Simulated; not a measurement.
Entries from a set of simulations; values are calculated unless marked as measured.

## SnTeSe monolayer, Janus: phonons and vibrational spectra

The cell holds 3 atoms: 1 Sn, 1 Se and 1 Te. Its edges and angles: a = 3.992 Å, b = 3.992 Å, c = 30.000 Å, α = 90.0°, β = 90.0°, γ = 120.0°. Vacuum lies along c.

```xyz
3
Lattice="3.9915 0.0000 0.0000 -1.9958 3.4568 0.0000 0.0000 0.0000 30.0000" Properties=species:S:1:pos:R:3
Sn    0.0000    0.0000   10.0593
Se    0.0000    2.3045   11.6207
Te    1.9958    1.1523    8.2200
```

| Property | Result |
| --- | --- |
| method | DFT PBE, scalar-relativistic, plane waves, PAW |
| program | unnamed code |
| settings of one run | cutoff 420 eV, 12×12×1 k-mesh, 3×3×1 q-mesh, Methfessel-Paxton occupations, smearing width 0.15 eV |
| cost | 5 runs, 4.8 min in all on 8 threads of Arm Neoverse V2, shared host (the runs of this entry) |
| notes | Values taken over the cell’s volume include its vacuum. The program’s warnings: eigensolver not converged and vibrations at or below zero. With no gap, or one that is small against the smearing, the frequencies hang on the k mesh and the smearing, most of all near Kohn anomalies. In a sheet or slab the interpolated bending branch near Γ is rough, since the rotational sum rule isn’t imposed. A semilocal functional can close a gap that the real compound would have, so the metallic treatment may be an artefact of the level. Spin-orbit coupling is left out, which can matter for the heavy elements here. A phonon run warned that its eigensolver left some bands unconverged in a pass. The starting cell was built on a prototype and not taken from a measurement. These are harmonic frequencies at zero temperature: anharmonic shifts, linewidths and thermal expansion are left out. |
| space group after relaxation (within 0.01 Å) | P3m1 |
| area per atom | 4.60 Å² |
| electronic character | no gap on this mesh |
| highest optical mode at the zone centre (no LO-TO term) | 207 cm⁻¹ |
| lowest optical zone-centre mode | 76.9 cm⁻¹ |
| lowest mode on the q mesh (acoustic modes at Γ apart) | 32.4 cm⁻¹ |
| highest frequency on the path or at a solved wavevector | 207 cm⁻¹ |
| imaginary modes on the 3×3×1 q mesh | none |

No mode is imaginary at the 3 irreducible wavevectors solved, but between them the interpolated path dips to 21.0i cm⁻¹, so stability is not settled. The optical modes at Γ span 77 to 207 cm⁻¹.

[Logs are printed without paths, hosts, clocks, repeated set-up lines and the standing remarks that a program may print on its own settings, such as how far it seeks lower states.]

[Hosts, paths, dates, database ids (printed as entryN), source tags and the programs' standing remarks are cut or masked in the printed files.]
